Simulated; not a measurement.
## Kohn anomalies in Pd-Pt-Pd stack of (111) layers

Aim: see how the phonons of Pd-Pt-Pd stack of (111) layers along the first symmetry line respond to the electronic smearing. The first relaxation steps of the session are not shown, so no cell shown is the starting entry, unless a step says so.

Program: an electronic-structure code. Level of theory: DFT PBE, scalar-relativistic, plane waves, PAW. Results are calculated unless marked as measured.

## 1. The cell after earlier relaxation steps

The cell holds 3 atoms: 2 Pd and 1 Pt. Cell: a = 2.724 Å, b = 2.724 Å, c = 32.853 Å, α = 90.0°, β = 90.0°, γ = 120.0°. Vacuum lies along c.

## 2. Relaxing tightly for phonons

Phonons are second derivatives about the minimum, so the remaining forces must be small: the thresholds are tightened. Earlier relaxation steps are not shown.

The input, input.yaml:

```yaml
crystal:
  lattice:
    - [2.7244520992, 0.0, 0.0]
    - [-1.3622260496, 2.3594447293, 0.0]
    - [0.0, 0.0, 32.8528545601]
  atoms:
    - { symbol: Pd, position: [0.0, 0.0, 0.1646483486] }
    - { symbol: Pt, position: [0.3333333333, 0.6666666667, 0.2363026015] }
    - { symbol: Pd, position: [0.6666666667, 0.3333333333, 0.3079568544] }
  periodic: [true, true, false]
kpoints:
  mp_grid: { grid: [12, 12, 1] }
hamiltonian:
  xc: pbe
scf:
  occupations: { method: methfessel_paxton, width: 0.2 }
output:
  forces: true
  stress: true
  eigenvalues: true
  write_density: true
  write_potential: true
  elf: true
  volumetric_format: npy
relax:
  adjacent_minimum: "off"
  f_tol: 0.001
  max_steps: 60
  cell: { stress_2d_tol: 0.002 }
```

Started as:

```bash
$ dft run input.yaml --threads 4 --pin off --max-ram 8192MiB --backend cpu --events-out ev --progress --plain --runs-dir out
```

Numbers of over 12 decimals in the logs are rounded to 6 here.

Output:

```text
[the first part of the log is left out]
  E_vxc        = -723.620217  (∫ρ·V_xc dr)
  E_paw        = -16955.385990  (= ΣΔE_a)
  E_vpaw       = -948.861706  (= ΣTr[D̂ρ^β])
  E_aug_tail   = 0.000634  (compensation charges beyond the density's cutoff)
  E_ewald      = 114818.591129
  E_smearing   = 0.007463  (= −TS)
  E_closure    = 0.000000  (closes the sum)
  Σ components = -26467.642327   (vs F -26467.642327, Δ=0.00e0)
--- Forces (eV/Å), atoms counted from 1 ---
  atom   1  Pd     0.00000000     0.00000000    -0.00000012
  atom   2  Pt    -0.00000000     0.00000000     0.00000000
  atom   3  Pd    -0.00000000    -0.00000000     0.00000012
  max |Σ_I F_I| component: 2.31e-18 eV/Å
--- 2D stress c σ (N/m, compression-positive) ---
        0.000116       0.000000       0.000000
        0.000000       0.000116       0.000000
        0.000000       0.000000       0.000000
  P = ½ c Tr σ = 0.0001 N/m
--- Band table (eV; the first three rows and the last of 19) ---
  k-point 0: bands = ["-103.5404", "-89.1090", "-89.1090", "-57.6336", "-57.6098", "-57.6098", "-54.7524", "-54.7524", "-54.7523", "-54.7523", "-54.6506", "-54.6443", "-13.6667", "-10.9156", "-10.5394", "-8.6440", "-8.6042", "-8.6042", "-7.9070", "-7.8185", "-7.8185", "-7.7014", "-7.7014", "-6.3370", "-6.3370", "-5.9029", "-5.9029", "-5.5583", "-5.3762", "-5.3762", "-4.2534", "-0.2183", "-0.0474"]
  k-point 1: bands = ["-103.5384", "-89.1062", "-89.1062", "-57.6398", "-57.6296", "-57.6171", "-54.7762", "-54.7761", "-54.7582", "-54.7581", "-54.6473", "-54.6415", "-13.4027", "-10.7270", "-10.3298", "-8.7728", "-8.5860", "-8.4107", "-8.1776", "-7.7935", "-7.7785", "-7.6888", "-7.5512", "-6.5107", "-6.4229", "-6.3116", "-5.9145", "-5.8306", "-5.3696", "-4.9803", "-3.4367", "-0.0460", "0.1537"]
  k-point 2: bands = ["-103.5331", "-89.0985", "-89.0984", "-57.7210", "-57.6370", "-57.6188", "-54.8412", "-54.8407", "-54.7741", "-54.7739", "-54.6385", "-54.6340", "-12.6825", "-10.2816", "-9.8533", "-9.1172", "-8.6900", "-8.4056", "-7.9505", "-7.8609", "-7.8039", "-7.3700", "-7.1234", "-6.9864", "-6.7902", "-6.5618", "-5.9655", "-5.8548", "-5.3633", "-4.2139", "-2.1054", "0.4632", "0.7558"]
  k-point 18: bands = ["-103.5078", "-89.0614", "-89.0614", "-57.9176", "-57.9176", "-57.5665", "-54.9994", "-54.9985", "-54.9985", "-54.9974", "-54.5970", "-54.5970", "-9.6292", "-9.6292", "-9.4505", "-9.2503", "-9.2503", "-8.0344", "-7.7048", "-7.7048", "-7.6652", "-7.6433", "-6.8571", "-6.8571", "-5.7529", "-5.7529", "-5.4652", "0.1661", "1.5575", "1.5575", "2.1203", "3.3949", "3.3949"]
--- Relaxed structure (5 steps of the walk, 5 accepted, 1 SCFs on fresh bases) ---
  F+E_penalty+E_count = -26467.64232727 eV   max|allowed force component| = 1.236e-7 eV/Å   (the final SCF, on the basis selected at the relaxed cell)
  cell:  # Å, volume = 211.0823 Å³
    - [2.723793, 0.0, 0]
    - [-1.361896, 2.358874, 0]
    - [0, 0, 32.8528545601]
  atoms:
    - { symbol: Pd, position: [0, 0, 0.164646] }
    - { symbol: Pt, position: [0.333333, 0.666667, 0.236303] }
    - { symbol: Pd, position: [0.666667, 0.333333, 0.307959] }
```

Run time: 13 s. Hardware: 4 threads of Arm Neoverse V2, shared host; peak memory 0.6 GiB.

Little changed from the start: no atom moved by 0.005 Å and no cell edge by 0.1 %.

This step gave:

| Item | Value |
| --- | --- |
| metallic on mesh | yes |
| gap on the k-mesh | 0 eV |

Valence density in the ca plane at fractional y = 0.000, with atoms of Pd within 0.2 Å of it. It is the smooth field of the valence electrons, not physical close to the nuclei.

Values in e/Å³, 5 rows by 16 columns, each cell a mean:
```
 0  0  0  0  1  9  1  0  0  0  0  0  0  0  0  0
 0  0  0  0  0  1  0  1  1  0  1  0  0  0  0  0
 0  0  0  0  0  0  0  1  1  1  1  0  0  0  0  0
 0  0  0  0  0  3  1  1  0  0  1  0  0  0  0  0
 0  0  0  0  1 11  2  0  0  0  0  0  0  0  0  0
```
Columns run along c (16.0 Å, from fractional 0.00 to 0.49 of the cell), rows up along a (2.7 Å). Atoms in or near the plane, at fractional coordinates: Pd at (0.16, 0.00).

Electrostatic potential energy in the ca plane at fractional y = 0.000, with atoms of Pd within 0.2 Å of it. With pseudopotentials it is smooth inside the atoms' cores, unlike the true potential.

Values in eV, 5 rows by 16 columns, each cell a mean:
```
  0   0   0  -1 -14 -45 -17  -6  -5  -3  -5  -1   0   0   0   0
  0   0   0   0  -4 -19  -6 -18 -13  -8 -16  -2   0   0   0   0
  0   0   0   0  -2  -7  -4 -25 -19 -11 -23  -3   0   0   0   0
  0   0   0   0  -7 -32  -9 -12  -9  -6 -11  -2   0   0   0   0
  0   0   0  -1 -17 -46 -20  -4  -3  -2  -4  -1   0   0   0   0
```
Columns run along c (16.0 Å, from fractional 0.00 to 0.49 of the cell; values clipped at the 3rd and 97th percentile), rows up along a (2.7 Å). Atoms in or near the plane, at fractional coordinates: Pd at (0.16, 0.00).

ELF in the ca plane at fractional y = 0.000, with atoms of Pd within 0.2 Å of it. It is the smooth field of the valence electrons, not physical close to the nuclei.

Values, 5 rows by 16 columns, each cell a mean:
```
0.00 0.00 0.01 0.06 0.28 0.48 0.31 0.25 0.22 0.16 0.21 0.15 0.04 0.00 0.00 0.00
0.00 0.00 0.01 0.06 0.19 0.33 0.22 0.32 0.29 0.22 0.31 0.15 0.04 0.00 0.00 0.00
0.00 0.00 0.01 0.05 0.17 0.21 0.20 0.38 0.33 0.25 0.39 0.16 0.04 0.00 0.00 0.00
0.00 0.00 0.01 0.06 0.22 0.44 0.25 0.28 0.26 0.19 0.25 0.15 0.04 0.00 0.00 0.00
0.00 0.00 0.01 0.06 0.31 0.42 0.33 0.25 0.21 0.15 0.22 0.16 0.04 0.00 0.00 0.00
```
Columns run along c (16.0 Å, from fractional 0.00 to 0.49 of the cell), rows up along a (2.7 Å). Atoms in or near the plane, at fractional coordinates: Pd at (0.16, 0.00).

## 3. Phonons along a line: Fermi–Dirac smearing of 0.1 eV

The smearing blurs the Fermi surface that screens the phonons; a Fermi–Dirac width is an electronic temperature.

The input, input.yaml:

```yaml
crystal:
  lattice:
    - [2.7237927052, 0.0, 0.0]
    - [-1.3618963526, 2.3588736774, 0.0]
    - [0.0, 0.0, 32.8528545601]
  atoms:
    - { symbol: Pd, position: [0.0, 0.0, 0.1646460178] }
    - { symbol: Pt, position: [0.3333333333, 0.6666666667, 0.2363026015] }
    - { symbol: Pd, position: [0.6666666667, 0.3333333333, 0.3079591852] }
  periodic: [true, true, false]
kpoints:
  mp_grid: { grid: [18, 18, 1] }
hamiltonian:
  xc: pbe
scf:
  occupations: { method: fermi_dirac, width: 0.1 }
output:
  eigenvalues: true
phonons:
  method: dfpt
  qpoints:
    - [0, 0, 0]
    - [0.166666667, 0.0, 0.0]
    - [0.333333333, 0.0, 0.0]
    - [0.5, 0.0, 0.0]
```

Output:

```text
Warning: crystal.symmetry: narrowed to the stabiliser of the run's FFT grids — unitary ops 12 → 6. A phonons.method: dfpt run fills in the rows of the dynamical matrix that it does not solve by its symmetry operations, which is exact only for operations that map its FFT grids onto themselves: filled in by any other, the frequencies could depend on the order in which like atoms are typed, or, by more than the grids' own error, on where the crystal sits among the grids' points. Excluded: 6 operations. The run can therefore solve more perturbations, solve them on more k-points, or both, and cost more. [rest of the remark cut]
The run solves and reports these wavevectors of phonons.qpoints, in the list's order, at another value: [0.166666667, 0.0, 0.0] as [0.166667, 0.0, 0.0], [0.333333333, 0.0, 0.0] as [0.333333, 0.0, 0.0].
[...]
Crystal: 3 atoms, lattice volume = 211.082 Å³
Basis set: ecut = 420 eV, 4171 PW (Γ), exchange–correlation on 40×40×450 points (8 copies of the dense FFT grid, shifted against one another)
Bands: 33, of which v1, the nominal top of the filled ones, is band 27 counted from 1 (26 counted from 0)
Symmetry: 12 space group operations
k-points: 37 of 324 (irreducible under 6 space group operations, time reversal used)
[...]
SCF iter   1: F=—  HF=-26467.740574 eV  |F-HF|=—  |Δ(HF+E_count)|=         —  Δρ=5.82e-3  dr2=3.56e-1  ethr=1.77e-3  ⟨swp⟩=15.8  Hψ=9891  notcnv=0
[...]
SCF iter  13: F=-26467.719509 eV  HF=-26467.719509 eV  |F-HF|=1.46e-11  |Δ(HF+E_count)|=  3.64e-12  Δρ=2.49e-8  dr2=1.47e-12  ethr=1.00e-12  ⟨swp⟩=18.7  Hψ=10058  notcnv=0
SCF 1 converged in 13 iterations: F = -26467.719509 eV  dr2 = 1.47e-12
[...]
NSCF: frozen V_eff on 37 k-points
[...]
DFPT response loops at q = (0, 0, 0) (fractional): preconditioner auto → none (partly filled bands, converged f_vac=0.741); β = 0.50; Broyden in place of MSR1
[...]
SCF converged after 13 iterations
Free energy (F): -26467.719509 eV
[...]
Internal energy: -26467.547077 eV  (E = F + TS)
E sigma→0 (E₀):  -26467.633293 eV
Entropy (-TS):   -0.172433 eV (-57.478 meV/atom)
Fermi energy:    -5.272776 eV
[...]
--- Band table (eV; the first three rows and the last of 37) ---
  k-point 0: bands = [... 23 lower, -6.3438, -6.3438, -5.9149, -5.9149, -5.5669, -5.3843, -5.3843, -4.2606, ... 2 higher]
  k-point 1: bands = [... 23 lower, -6.4041, -6.3845, -6.1837, -5.9191, -5.6701, -5.3810, -5.2283, -3.8278, ... 2 higher]
  k-point 2: bands = [... 23 lower, -6.6777, -6.4814, -6.4721, -5.9388, -5.9187, -5.3744, -4.7399, -3.0208, ... 2 higher]
  k-point 36: bands = [... 23 lower, -6.8646, -5.7695, -5.7695, -5.4597, 0.1666, 1.5562, 1.5562, 2.1276, ... 2 higher]
--- Phonons (Γ-DFPT): 6 representative perturbations + reference (Σ response iterations 33) ---
  ASR residual: 3.750e-4 → 0.000e0 eV/Å²; symmetrization residual: 3.932e-5 eV/Å²
  The last average, over the group as it would stand without the narrowing to the FFT grids, took up to 1.186e-5 eV/Å² of the zone centre's force constants
  ASR residual per site (eV/Å²): 2.64e-4 3.75e-4 2.46e-4
  Γ frequencies (cm⁻¹): 0.00 0.00 0.00 29.37 29.37 59.32 59.32 113.05 162.51
  non-analytic LO–TO correction: not included (Born effective charges unavailable; polar crystals: no LO–TO splitting at Γ)
--- Phonons (arbitrary-q DFPT): 4 explicit q-points ---
  q = [0, 0, 0] (of the zone-centre solve; hermiticity 7.95e-6, symmetrization 7.83e-13, taken by the last average 1.20e-6): -0.00 0.00 0.00 29.37 29.37 59.32 59.32 113.05 162.51
  q = [0.166667, 0, 0] (6 solved perturbations in 1485 linear systems a pass and spin channel, the states on 324 of 324 k-point pairs; hermiticity 3.13e-5, symmetrization 9.06e-10, taken by the last average 2.73e-6): 22.23 52.84 66.71 79.39 83.26 99.92 114.38 127.47 157.97
[...]
sum rule: each row above includes the acoustic sum rule's correction from the zone centre's row sums; it moved no ω² by more than (0.82 cm⁻¹)²
```

Wall time 13 min (4 threads); peak memory 4.2 GiB.

In the SCF lines HF is the Harris–Foulkes energy and dr2 the Hartree energy of the density residual, in eV; the loop may stop once dr2 is under the threshold and the program's other checks hold. Hψ counts applications of the Hamiltonian.

Each wavevector solved by linear response. Frequency against |q| along the line; 7 of 9 lines:

```csv
|q| along the line (Å⁻¹),mode 1 (cm⁻¹),mode 2 (cm⁻¹),mode 3 (cm⁻¹),mode 4 (cm⁻¹),mode 5 (cm⁻¹),mode 6 (cm⁻¹),mode 7 (cm⁻¹)
0.000,0,0,0,29.4,29.4,59.3,59.3
0.444,22.2,52.8,66.7,79.4,83.3,99.9,114
0.888,52,93.5,95.4,111,118,124,166
1.332,77.1,97.3,112,113,129,134,185
```

## 4. Phonons along a line: Fermi–Dirac smearing of 0.25 eV

The smearing blurs the Fermi surface that screens the phonons; a Fermi–Dirac width is an electronic temperature.

Edit input.yaml of step 3 so:

```diff
@@ -15,3 +15,3 @@
 scf:
-  occupations: { method: fermi_dirac, width: 0.1 }
+  occupations: { method: fermi_dirac, width: 0.25 }
 output:
```

Wider smearing eases the sum over k-points of a metal but moves the result away from its zero-temperature value.

Output:

```text
[...]
band count auto-derived: 37 (N_el = 54.0; filled up to band 27; 33 by the electrons, moments and atoms)
[...]
Crystal: 3 atoms, lattice volume = 211.082 Å³
Basis set: ecut = 420 eV, 4171 PW (Γ), exchange–correlation on 40×40×450 points (8 copies of the dense FFT grid, shifted against one another)
Bands: 37, of which v1, the nominal top of the filled ones, is band 27 counted from 1 (26 counted from 0)
[... 1 set-up line as in the run before ...]
k-points: 37 of 324 (irreducible under 6 space group operations, time reversal used)
[...]
SCF iter   1: F=—  HF=-26468.132111 eV  |F-HF|=—  |Δ(HF+E_count)|=         —  Δρ=4.37e-3  dr2=2.59e-1  ethr=1.77e-3  ⟨swp⟩=18.7  Hψ=11915  notcnv=0  defer=13
[...]
SCF iter  11: F=-26468.117247 eV  HF=-26468.117247 eV  |F-HF|=2.73e-10  |Δ(HF+E_count)|=  2.69e-10  Δρ=4.79e-8  dr2=4.60e-12  ethr=1.00e-12  ⟨swp⟩=24.0  Hψ=13161  notcnv=0
SCF 1 converged in 11 iterations: F = -26468.117247 eV  dr2 = 4.60e-12
[...]
SCF converged after 11 iterations
Free energy (F): -26468.117247 eV
[...]
Internal energy: -26467.263426 eV  (E = F + TS)
E sigma→0 (E₀):  -26467.690337 eV
Entropy (-TS):   -0.853821 eV (-284.607 meV/atom)
Fermi energy:    -5.201663 eV
[...]
--- Band table (eV; the first three rows and the last of 37) ---
  k-point 0: bands = [... 23 lower, -6.3795, -6.3795, -5.9838, -5.9838, -5.6104, -5.4276, -5.4276, -4.2980, ... 6 higher]
  k-point 1: bands = [... 23 lower, -6.4478, -6.4207, -6.2447, -5.9874, -5.7091, -5.4241, -5.2774, -3.8662, ... 6 higher]
  k-point 2: bands = [... 23 lower, -6.7352, -6.5314, -6.5182, -6.0058, -5.9514, -5.4172, -4.7883, -3.0594, ... 6 higher]
  k-point 36: bands = [... 23 lower, -6.9048, -5.8357, -5.8357, -5.4783, 0.1539, 1.5339, 1.5339, 2.1000, ... 6 higher]
  ° read free of the cell's end (the report's vacuum.weakly_bound_levels)
[...]
ASR residual: 5.631e-4 → 0.000e0 eV/Å²; symmetrization residual: 1.865e-5 eV/Å²
[...]
ASR residual per site (eV/Å²): 2.54e-4 5.63e-4 2.39e-4
  Γ frequencies (cm⁻¹): 0.00 0.00 0.00 36.83 36.83 62.42 62.42 112.63 159.73
[...]
--- Phonons (arbitrary-q DFPT): 4 explicit q-points ---
[...]
```

It took 14 min on 4 threads; peak memory 4.4 GiB; 56 min of CPU time.

Each wavevector solved by linear response. Frequency against |q| along the line; 7 of 9 lines:

```csv
|q| along the line (Å⁻¹),mode 1 (cm⁻¹),mode 2 (cm⁻¹),mode 3 (cm⁻¹),mode 4 (cm⁻¹),mode 5 (cm⁻¹),mode 6 (cm⁻¹),mode 7 (cm⁻¹)
0.000,0,0,0,36.8,36.8,62.4,62.4
0.444,24.9,55.4,70.9,82.1,85.1,107,117
0.888,55.5,93.0,96.0,110,117,123,168
1.332,72.1,102,109,110,126,131,188
```

Against step 3 (now smearing width 0.25 eV), the free energy moves by -132.6 meV an atom.

## 5. The lowest branch at each setting

The lowest frequency by |q| along the line:

```csv
|q| along the line (Å⁻¹),"fermi dirac 0.1 eV, k 18x18x1 (cm⁻¹)","fermi dirac 0.25 eV, k 18x18x1 (cm⁻¹)"
0.000,0,0
0.444,22.2,24.9
0.888,52,55.5
1.332,77.1,72.1
```

## 6. What came out

| Item | Value |
| --- | --- |
| phonon run of the rows without a label of their own | PBE, k 18×18×1 |
| lowest branch at the last solved point, Fermi–Dirac 0.1 eV | 77.1 cm⁻¹ at \|q\| = 1.33 Å⁻¹ |
| lowest branch at the last solved point, Fermi–Dirac 0.25 eV | 72.1 cm⁻¹ at \|q\| = 1.33 Å⁻¹ |

No branch softens by more than 4 % of the top frequency as the smearing narrows, so no anomaly that hangs on the smearing shows at these points. The line holds 4 wavevectors, so a narrow dip between them would be missed. Between Fermi–Dirac 0.25 eV and Fermi–Dirac 0.1 eV the largest change, with modes counted by rank of frequency, is in mode 4 at |q| = 0 Å⁻¹, from 36.8 to 29.4 cm⁻¹. Where branches cross, a count by rank can hide a softening. At the narrowest width the k mesh may not resolve the Fermi surface, so part of the change can be mesh noise. Spin–orbit coupling, left out here, matters for Pt. The structure was built by hand as an ordered model, and its stability against other phases was not tested.

[Logs are printed without paths, hosts, clocks, repeated set-up lines and the standing remarks that a program may print on its own settings, such as how far it seeks lower states.]

[Hosts, paths, dates, database ids (printed as entryN), source tags and the programs' standing remarks are cut or masked in the printed files.]
